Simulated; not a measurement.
# What Be2Ge (model cell, started as cuprite) distorts into

Which phase does Be2Ge (model cell, started as cuprite) fall into along its unstable mode, and how much energy does it gain?

Calculated with an electronic-structure code; DFT LDA, scalar-relativistic, plane waves, PAW.

The structure was built from a prototype and need not be the compound's stable phase.

In doubt: the program warns that the response may not be converged on this k-mesh (step 2), which bears on the force constants and all frequencies.

## 1. The structure

It takes space group Pn-3m (No. 224, cubic). Conventional cell: a = 4.900 Å, b = 4.900 Å, c = 4.900 Å, α = 90.00°, β = 90.00°, γ = 90.00°. Ge has 4 Be at 2.12 Å nearest. Be has 2 Ge at 2.12 Å nearest. Farther neighbours are not listed.

## 2. The dispersion

The cell comes from relaxations at this level that are not shown. Stability and thermal properties need the whole zone. Linear response on a 2×2×2 q mesh gives force constants as far as a supercell of that size would.

Input file input.yaml:

```yaml
crystal:
  lattice:
    - [4.8996017328, 0.0, 0.0]
    - [0.0, 4.8996017328, 0.0]
    - [0.0, 0.0, 4.8996017328]
  atoms:
    - { symbol: Ge, position: [0.0, 0.0, 0.0] }
    - { symbol: Ge, position: [0.5, 0.5, 0.5] }
    - { symbol: Be, position: [0.25, 0.25, 0.25] }
    - { symbol: Be, position: [0.75, 0.75, 0.25] }
    - { symbol: Be, position: [0.75, 0.25, 0.75] }
    - { symbol: Be, position: [0.25, 0.75, 0.75] }
kpoints:
  mp_grid: { grid: [6, 6, 6] }
hamiltonian:
  xc: lda
scf:
  occupations: { method: fixed }
output:
  eigenvalues: true
phonons:
  method: dfpt
  dielectric: true
  rigid_motions: translations
  raman: true
  qmesh: [2, 2, 2]
  temperatures: { t_max: 1000, t_step: 50 }
  qpath:
    path:
      - [[0.0, 0.0, 0.0], [0.0, 0.5, 0.0], [0.5, 0.5, 0.0], [0.0, 0.0, 0.0], [0.5, 0.5, 0.5], [0.0, 0.5, 0.0]]
      - [[0.5, 0.5, 0.5], [0.5, 0.5, 0.0]]
    npoints: 10
```

Run with:

```bash
$ dft run input.yaml --threads 8 --pin off --max-ram 14336MiB --backend cpu --events-out ev --progress --plain --runs-dir out
```

Numbers of over 12 decimals in the logs are rounded to 6 here.

Log:

```text
Warning: phonons: the dynamical matrix that this run interpolates holds no multipole term above the dipole-dipole one, and a site of this crystal is no centre of inversion, so its interpolated transverse optical and acoustic branches and sound speeds can stay off near Gamma, and the density of states and the thermodynamics with them. What a run solves at a wave vector of phonons.qpoints, Gamma apart, where the deck admits one, is free of this, and under fd what a larger phonons.supercell samples
Engine: dft, aarch64-unknown-linux-gnu
Pseudopotentials: kind: paw
Pseudopotential: Ge, paw, valence charge 14, recommended cutoff 420 eV (normal), Ge.paw
Pseudopotential: Be, paw, valence charge 2, recommended cutoff 420 eV (normal), Be.paw
Functional definition: SPW92
  exchange = slater_x
  correlation = pw_c
Crystal: 6 atoms, lattice volume = 117.620 Å³
Basis set: ecut = 420 eV, 2325 PW (Γ), exchange–correlation on 72×72×72 points (8 copies of the dense FFT grid, shifted against one another)
Bands: 24, of which v1, the nominal top of the filled ones, is band 18 counted from 1 (17 counted from 0)
Symmetry: 48 space group operations
k-points: 68 of 216 (irreducible under 2 space group operations, time reversal used)
Non-local potential: Ge, projectors of the file, l = 0: 2, l = 1: 2, l = 2: 3, l = 3: 1
Non-local potential: Be, projectors of the file, l = 0: 2, l = 1: 2, l = 2: 1
PAW form: soft (Blöchl's): semilocal exchange-correlation on the pseudo side does not see the compensation charge
PAW frozen core: Ge, regenerated for the run's functional, and the local potential with it (the file was generated under x = pbe(κ = 0.804, μ = 0.219515), c = pbe(β = 0.066725))
PAW frozen core: Be, regenerated for the run's functional, and the local potential with it (the file was generated under x = pbe(κ = 0.804, μ = 0.219515), c = pbe(β = 0.066725))
PAW one-centre angular grid: Ge, 590 points (default); XC on 64 Gauss nodes
PAW one-centre angular grid: Be, 110 points (default); XC on 64 Gauss nodes
Initial density: superposition of atomic densities (neutral atoms: chi_scale 0, normalization atom), corrected by the library's trained network
Initial wavefunctions: pseudopotential atomic-orbital guess
Functional: x = slater, c = lda
SCF iter   1: F=—  HF=-8778.650834 eV  |F-HF|=—  |Δ(HF+E_count)|=         —  Δρ=2.74e-3  dr2=1.12e-2  ethr=1.77e-3  ⟨swp⟩=4.7  Hψ=6617  notcnv=0  defer=203
preconditioner: auto → Resta (q_TF=auto, 2.240 Å⁻¹)  ε∞=5.3  [insulator: Δε(μ)=0.472 eV  Ē_g=6.568 eV  n_scr=26 (ndim 8)  ℏωp=13.7 eV  f_vac=0.000  ε∞_Penn≈5.3]
SCF iter   2: F=—  HF=-8778.643305 eV  |F-HF|=—  |Δ(HF+E_count)|=   7.53e-3  Δρ=1.48e-3  dr2=3.20e-3  ethr=3.12e-5  ⟨swp⟩=3.0  Hψ=3507  notcnv=0  defer=266
SCF iter   3: F=—  HF=-8778.642340 eV  |F-HF|=—  |Δ(HF+E_count)|=   9.65e-4  Δρ=4.03e-4  dr2=1.03e-4  ethr=8.89e-6  ⟨swp⟩=3.0  Hψ=2889  notcnv=0  defer=266
SCF iter   4: F=—  HF=-8778.642305 eV  |F-HF|=—  |Δ(HF+E_count)|=   3.46e-5  Δρ=1.12e-4  dr2=1.79e-5  ethr=2.85e-7  ⟨swp⟩=2.0  Hψ=2693  notcnv=0  defer=138
SCF iter   5: F=—  HF=-8778.642287 eV  |F-HF|=—  |Δ(HF+E_count)|=   1.78e-5  Δρ=4.39e-5  dr2=3.23e-6  ethr=4.96e-8  ⟨swp⟩=2.0  Hψ=2744  notcnv=0  defer=111
SCF iter   6: F=—  HF=-8778.642288 eV  |F-HF|=—  |Δ(HF+E_count)|=   8.77e-7  Δρ=1.92e-5  dr2=5.21e-7  ethr=8.98e-9  ⟨swp⟩=1.0  Hψ=1524  notcnv=0  defer=111
SCF iter   7: F=—  HF=-8778.642288 eV  |F-HF|=—  |Δ(HF+E_count)|=   9.48e-8  Δρ=7.34e-6  dr2=3.85e-8  ethr=1.45e-9  ⟨swp⟩=2.0  Hψ=2203  notcnv=0  defer=111
SCF iter   8: F=—  HF=-8778.642288 eV  |F-HF|=—  |Δ(HF+E_count)|=   1.64e-8  Δρ=2.40e-6  dr2=3.07e-9  ethr=1.07e-10  ⟨swp⟩=2.0  Hψ=2203  notcnv=0  defer=111
SCF iter   9: F=-8778.642288 eV  HF=-8778.642288 eV  |F-HF|=8.00e-11  |Δ(HF+E_count)|=   1.68e-9  Δρ=3.11e-7  dr2=5.40e-11  ethr=1.00e-12  ⟨swp⟩=10.3  Hψ=10785  notcnv=0
SCF 1 converged in 9 iterations: F = -8778.642288 eV  dr2 = 5.40e-11
  greatest PAW one-centre occupation: 0.998 electrons in one spin orbital (limit 2), on the Ge atom at site 1 (counted from 0), in its partial waves of l = 2
DFPT response loops at Γ: preconditioner auto → Resta (q_TF=auto, 2.240 Å⁻¹)  ε∞=11.7 (no band partly filled); β = 1.00, the filter's whole step (`scf.mixing.beta` (0.50) is not read by the response loops at its default; to damp them type it under 1.00, their step now; it binds the ground state too); Broyden in place of MSR1
── the response to a field inside a basis, on 8×8×8 k-points: an SCF that follows is theirs, and a resumed run solves both again ──
Bands: 19, of which v1, the nominal top of the filled ones, is band 18 counted from 1 (17 counted from 0)
k-points: 20
Initial density: handed on by an earlier stage of this run
Initial wavefunctions: pseudopotential atomic-orbital guess (no wavefunctions were taken with the density)
Eigensolver: Dense (20 Hₖ)
SCF iter   1: F=—  HF=-8778.637850 eV  |F-HF|=—  |Δ(HF+E_count)|=         —  Δρ=7.55e-5  dr2=2.61e-6  ethr=1.00e-1
preconditioner: auto → Resta (q_TF=auto, 2.240 Å⁻¹)  ε∞=8.4  [insulator: Δε(μ)=0.517 eV  Ē_g=5.050 eV  n_scr=26 (ndim 8)  ℏωp=13.7 eV  f_vac=0.000  ε∞_Penn≈8.4]
SCF iter   2: F=—  HF=-8778.637847 eV  |F-HF|=—  |Δ(HF+E_count)|=   2.39e-6  Δρ=7.04e-5  dr2=2.68e-6  ethr=7.24e-9
SCF iter   3: F=—  HF=-8778.637847 eV  |F-HF|=—  |Δ(HF+E_count)|=   6.96e-9  Δρ=2.02e-5  dr2=2.59e-7  ethr=7.24e-9
SCF iter   4: F=—  HF=-8778.637847 eV  |F-HF|=—  |Δ(HF+E_count)|=   2.04e-7  Δρ=3.02e-6  dr2=1.10e-8  ethr=7.18e-10
SCF iter   5: F=—  HF=-8778.637847 eV  |F-HF|=—  |Δ(HF+E_count)|=   9.29e-9  Δρ=5.85e-7  dr2=5.65e-10  ethr=3.06e-11
SCF iter   6: F=-8778.637847 eV  HF=-8778.637847 eV  |F-HF|=3.64e-12  |Δ(HF+E_count)|=  1.06e-10  Δρ=1.00e-7  dr2=1.38e-11  ethr=1.57e-12
SCF 1 converged in 6 iterations: F = -8778.637847 eV  dr2 = 1.38e-11
  greatest PAW one-centre occupation: 0.998 electrons in one spin orbital (limit 2), on the Ge atom at site 0 (counted from 0), in its partial waves of l = 2
DFPT response loops at Γ: preconditioner auto → Resta (q_TF=auto, 2.240 Å⁻¹)  ε∞=10.8 (no band partly filled); β = 1.00, the filter's whole step (`scf.mixing.beta` (0.50) is not read by the response loops at its default; to damp them type it under 1.00, their step now; it binds the ground state too); Broyden in place of MSR1
DFPT response loops at Γ: mixed as the last ones told, above
[...]
k-point 0: bands = [... 14 lower, 1.3017, 2.8416, 2.8416, 2.8416, 3.2780, 3.2780, 5.7191, 7.6147, ... 2 higher]
  k-point 1: bands = [... 14 lower, 1.3973, 2.2352, 2.7586, 2.7586, 3.4364, 4.1859, 6.4508, 6.9061, ... 2 higher]
  k-point 2: bands = [... 14 lower, 1.6626, 1.6626, 2.5031, 2.5031, 3.9085, 5.7242, 5.8137, 7.1533, ... 2 higher]
  k-point 67: bands = [... 14 lower, 0.5633, 0.6310, 0.6310, 0.6310, 6.4757, 6.4757, 6.4757, 9.0290, ... 2 higher]
--- Phonons (Γ-DFPT): 2 representative perturbations + reference, on 68 of 216 k-points (Σ response iterations 6) ---
  k mesh reduced under 2 symmetry operations, with k and −k counted as one. Each operation leaves every solved perturbation unchanged. A smaller set is not considered because the run solves the response to a homogeneous field
  ASR residual: 1.007e-4 → 0.000e0 eV/Å²; symmetrization residual: 2.589e-6 eV/Å²
  ASR residual per site (eV/Å²): 1.01e-4 1.01e-4 2.43e-5 2.43e-5 2.43e-5 2.43e-5
  Γ frequencies (cm⁻¹): -75.97 -75.97 -75.97 -63.19 -63.19 -63.19 0.00 0.00 0.00 196.97 196.97 196.97 295.35 295.35 725.45 734.01 734.01 734.01
  ε∞ (high-frequency dielectric tensor):
       11.417623    -0.000000     0.000000
       -0.000000    11.417623     0.000000
        0.000000     0.000000    11.417623
  softest optical mode at Γ: -75.97 cm⁻¹; the repairs (sum rule, projections) moved no ω² at Γ by more than (1.70 cm⁻¹)²
  Born effective charges Z* (e; rows j = field, columns β = displacement):
    site 0:
        -2.54552   -0.00000   -0.00000
        -0.00000   -2.54552   -0.00000
         0.00000    0.00000   -2.54552
    site 1:
        -2.54552   -0.00000   -0.00000
        -0.00000   -2.54552   -0.00000
        -0.00000    0.00000   -2.54552
    site 2:
         1.27276    0.45797    0.45797
         0.45797    1.27276    0.45797
         0.45797    0.45797    1.27276
    site 3:
         1.27276    0.45797   -0.45797
         0.45797    1.27276   -0.45797
        -0.45797   -0.45797    1.27276
    site 4:
         1.27276   -0.45797    0.45797
        -0.45797    1.27276   -0.45797
         0.45797   -0.45797    1.27276
    site 5:
         1.27276   -0.45797   -0.45797
        -0.45797    1.27276    0.45797
        -0.45797    0.45797    1.27276
  Z* charge neutrality: 9.448e-4 e pre-enforcement
  solved inside a basis spanned on kpoints, on 8×8×8 k-points transformed towards the longest dipole: ε∞ is read to err by 4.6e-2, Z* by 1.9e-2 e (field_mesh: kpoints solves on kpoints); Z* is corrected for what the basis lacks
  Raman tensors (in the event stream and the table raman_tensors.tsv): an entry may err by 8.2e-1 Å², one of the second-order susceptibility by 1.1e-18 pm/V (basis, points and sum rule); their sum over the sites missed zero by 1.776e-15 Å² ahead of its enforcement
  optical modes at Γ without the LO–TO term, one row a degenerate level:
      ω (cm⁻¹)  modes    IR ((D/Å)²/amu)  static Raman (Å⁴/amu)  depolarisation
        -75.97      3             0.0000                 0.0000               —
        -63.19      3            16.4304                 0.0000               —
        196.97      3             0.0000               308.0227           0.750
        295.35      2             0.0000                 0.0000               —
        725.45      1             0.0000                 0.0000               —
        734.01      3            58.5681                 0.0000               —
  optical modes at Γ + LO–TO along q̂ = [1.0000, 0.0000, 0.0000]:
      ω (cm⁻¹)  modes    IR ((D/Å)²/amu)  static Raman (Å⁴/amu)  depolarisation
        -75.97      3             0.0000                 0.0000               —
        -63.19      2            10.9536                 0.0000               —
         65.02      1             4.8886                 0.0000               —
        196.97      3             0.0000               308.0227           0.750
        295.35      2             0.0000                 0.0000               —
        725.45      1             0.0000                 0.0000               —
        734.01      2            39.0454                 0.0000               —
        755.15      1            20.1109                 0.0000               —
  optical modes at Γ + LO–TO along q̂ = [0.0000, 1.0000, 0.0000]:
      ω (cm⁻¹)  modes    IR ((D/Å)²/amu)  static Raman (Å⁴/amu)  depolarisation
        -75.97      3             0.0000                 0.0000               —
        -63.19      2            10.9536                 0.0000               —
         65.02      1             4.8886                 0.0000               —
        196.97      3             0.0000               308.0227           0.750
        295.35      2             0.0000                 0.0000               —
        725.45      1             0.0000                 0.0000               —
        734.01      2            39.0454                 0.0000               —
        755.15      1            20.1109                 0.0000               —
  optical modes at Γ + LO–TO along q̂ = [0.0000, 0.0000, 1.0000]:
      ω (cm⁻¹)  modes    IR ((D/Å)²/amu)  static Raman (Å⁴/amu)  depolarisation
        -75.97      3             0.0000                 0.0000               —
        -63.19      2            10.9536                 0.0000               —
         65.02      1             4.8886                 0.0000               —
        196.97      3             0.0000               308.0227           0.750
        295.35      2             0.0000                 0.0000               —
        725.45      1             0.0000                 0.0000               —
        734.01      2            39.0454                 0.0000               —
        755.15      1            20.1109                 0.0000               —
--- Phonons (arbitrary-q DFPT): 4 irreducible q on the 2×2×2 mesh ---
  q = [0.0000, 0.0000, 0.0000] (star 1, of the zone-centre solve; hermiticity 3.83e-7, symmetrization 1.83e-7): -75.97 -75.97 -75.97 -63.19 -63.19 -63.19 -0.00 0.00 0.00 196.97 196.97 196.97 295.35 295.35 725.45 734.01 734.01 734.01
  q = [0.0000, 0.0000, -0.5000] (star 3, 4 solved perturbations in 284 linear systems a pass and spin channel, the states on 112 of 216 k-point pairs; hermiticity 1.25e-7, symmetrization 6.45e-13): -61.68 -61.68 -33.16 -33.16 61.26 61.26 125.49 125.49 151.72 151.72 180.69 180.69 199.38 199.38 735.02 735.02 738.76 738.76
  q = [0.0000, -0.5000, -0.5000] (star 3, 4 solved perturbations in 284 linear systems a pass and spin channel, the states on 112 of 216 k-point pairs; hermiticity 2.06e-7, symmetrization 1.52e-13): -70.27 -70.27 -38.27 -38.27 58.87 58.87 73.67 73.67 133.03 133.03 210.65 210.65 211.20 211.20 736.32 736.32 744.79 744.79
  q = [-0.5000, -0.5000, -0.5000] (star 1, 2 solved perturbations in 108 linear systems a pass and spin channel, the states on 68 of 216 k-point pairs; hermiticity 1.37e-7, symmetrization 1.01e-12): -69.44 -69.44 -69.44 -33.76 -33.76 -33.76 109.26 109.26 112.58 112.58 112.58 197.88 197.88 197.88 720.98 738.34 738.34 738.34
  sum rule: each row above includes the acoustic sum rule's correction from the zone centre's row sums; it moved no ω² by more than (1.21 cm⁻¹)²
  mesh force constants: q→R imaginary residual 1.97e-17; ASR residual 1.007e-4 → 0.000e0 eV/Å²; symmetrization residual 8.882e-15 eV/Å²
  interpolated dispersion: 63 rows × 18 modes
  density of states and harmonic sums: on the 14×14×14 q-mesh, interpolated from the force constants of a 2×2×2 supercell (with the dipole–dipole term)
  largest difference from the sums on the solved wave vectors: F 2.31e-1 eV, S 2.93e-4 and C_V 6.21e-5 eV/K
  zero-point energy: 0.267356 eV/cell   skipped modes (ω ≤ 0): 516, of them read as no rigid motion or as one in doubt: 513 (4.153e0 modes/cell left out, lowest -94.90 cm⁻¹)   left out of the sums: 2.31e-1 of the cell's modes: C_V's classical limit lies that fraction below 3 k_B per atom; for a crystal, a wire or a layer, F and S can be off by more, and a phonons.interpolated_qmesh denser along its periods is the remedy for the sampling
[key lines of the parts left out:]
SCF converged after 9 iterations
Free energy (F): -8778.642288 eV
Fermi energy:    2.841594 eV
```

Elapsed: 96 s, on 8 threads of Arm Neoverse V2, shared host; peak memory 2.2 GiB; 11 min of CPU time.

The column dr2 measures how far the density is from self-consistency, as an energy; F and HF (Harris–Foulkes) agree once it is small.

Numbers from this step:

| Item | Value |
| --- | --- |
| gap on the k-mesh | 0.4364 eV |
| volume per atom | 19.60 Å³ |
| sum-rule residual before enforcement | 1.01e-4 eV/Å² |
| miss of the charge sum rule | 9.45e-4 e |
| estimated error of the dielectric tensor | 0.04578 |
| estimated error of the Born charges | 0.01894 e |
| lowest frequency on the path | -95.12 cm⁻¹ |
| point group | m-3m |
| highest frequency on the path or at a solved wavevector | 755.2 cm⁻¹ |
| highest optical mode at the zone centre (no LO-TO term) | 734.0 cm⁻¹ |
| lowest optical zone-centre mode | -75.97 cm⁻¹ |
| mean high-frequency dielectric constant | 11.42 |
| largest Born charge (third of the trace) | -2.546 e |
| top of the zone-centre spectrum with the field | 755.1 cm⁻¹ |
| lowest mode on the q mesh (acoustic modes at Γ apart) | -75.97 cm⁻¹ |

Frequencies (cm⁻¹) solved at each irreducible wavevector; negative means imaginary. Frequencies by wavevector, by row:

```tsv
q in reciprocal lattice units	star	mode 1	mode 2	mode 3	mode 4	mode 16	mode 17	mode 18
0 0 0	1	-76	-76	-76	-63.2	734	734	734
0 0 -0.5	3	-61.7	-61.7	-33.2	-33.2	735	738.8	738.8
0 -0.5 -0.5	3	-70.3	-70.3	-38.3	-38.3	736.3	744.8	744.8
-0.5 -0.5 -0.5	1	-69.4	-69.4	-69.4	-33.8	738.3	738.3	738.3
```

Interpolated from a 2×2×2 q mesh, with the LO-TO term (at Γ the limit along the path; where Γ stands inside the path, tables give the limit on arrival). The phonon branches at the labelled points (cm⁻¹):

```tsv
point	branch 1	branch 2	branch 3	branch 4	branch 15	branch 16	branch 17	branch 18
Γ	-76	-76	-76	-63	725	734	734	755
halfway	-66	-66	-46	-46	729	734	734	750
X	-62	-62	-33	-33	735	735	739	739
halfway	-71	-71	-27	-27	735	735	742	742
M	-70	-70	-38	-38	736	736	745	745
halfway	-95	-46	-43	-26	731	734	737	748
Γ	-76	-76	-76	-63	725	734	734	755
halfway	-73	-73	-71	19	733	737	737	744
R	-69	-69	-69	-34	721	738	738	738
halfway	-68	-55	-49	-42	735	737	739	740
X	-62	-62	-33	-33	735	735	739	739
jump to R	-69	-69	-69	-34	721	738	738	738
halfway	-62	-62	-48	-48	732	737	737	742
M	-70	-70	-38	-38	736	736	745	745
```

Symmetry leaves 4 wavevectors to solve. The lowest mode among them, the acoustic zeros apart, lies at Γ and is imaginary, 76.0i cm⁻¹, so the energy falls along it. Between them the interpolated path dips to 95i cm⁻¹.

The log warns of the k mesh: “the force constants stand on the 6×6×6 k-mesh, whose period is 10.48 times the interband length at k = (0.0000, 0.0000, 0.0000), direct gap 0.436 eV, under 14: take them and everything formed from them as unconverged”.

## 3. The mode frozen in, largest atomic shift 0 Å

The mode followed lies at Γ with frequency 76.0i cm⁻¹ and is 3-fold degenerate, the softest among the wavevectors solved. At small amplitude the distorted cell has space group no. 155 by a symmetry search on the positions. The undistorted cell that holds it gives the zero of energy on the same k mesh.

input.yaml, the sections that differ from step 2:

```yaml
scf:
  occupations: { method: gaussian, width: 0.02 }
output:
  forces: true
  stress: true
  eigenvalues: true
# crystal, kpoints, hamiltonian: as in step 2
# phonons: removed
```

Log:

```text
[...]
Crystal: 6 atoms, lattice volume = 117.620 Å³
Basis set: ecut = 420 eV, 2325 PW (Γ)
Bands: 24, of which v1, the nominal top of the filled ones, is band 18 counted from 1 (17 counted from 0)
Symmetry: 48 space group operations
[...]
k-points: 20 of 216
[...]
k-point 0: bands = [... 14 lower, 1.3016, 2.8416, 2.8416, 2.8416, 3.2780, 3.2780, 5.7191, 7.6147, ... 1 higher]
  k-point 1: bands = [... 14 lower, 1.3973, 2.2352, 2.7586, 2.7586, 3.4364, 4.1859, 6.4508, 6.9061, ... 1 higher]
  k-point 2: bands = [... 14 lower, 1.6626, 1.6626, 2.5031, 2.5031, 3.9085, 5.7242, 5.8137, 7.1533, ... 1 higher]
  k-point 19: bands = [... 14 lower, 0.5633, 0.6310, 0.6310, 0.6310, 6.4757, 6.4757, 6.4757, 9.0290, ... 1 higher]
[key lines of the parts left out:]
SCF converged after 7 iterations
Free energy (F): -8778.642281 eV
Fermi energy:    3.059971 eV
P = ⅓ Tr σ = 0.0001 GPa (0.001 kbar)
```

Run time: 0.65 s. Hardware: 8 threads; peak memory 0.46 GiB.

This step gave:

| Property | Result |
| --- | --- |
| pressure | 1.00e-4 GPa |
| energy from the undistorted cell | 0 meV/atom |

At this level the gap is 0.44 eV on the k-mesh of the self-consistent run, which can miss the band edges.

(Part 1 of 3 ends here.)

[Logs are printed without paths, hosts, clocks, repeated set-up lines and the standing remarks that a program may print on its own settings, such as how far it seeks lower states.]

[Hosts, paths, dates, database ids (printed as entryN), source tags and the programs' standing remarks are cut or masked in the printed files.]
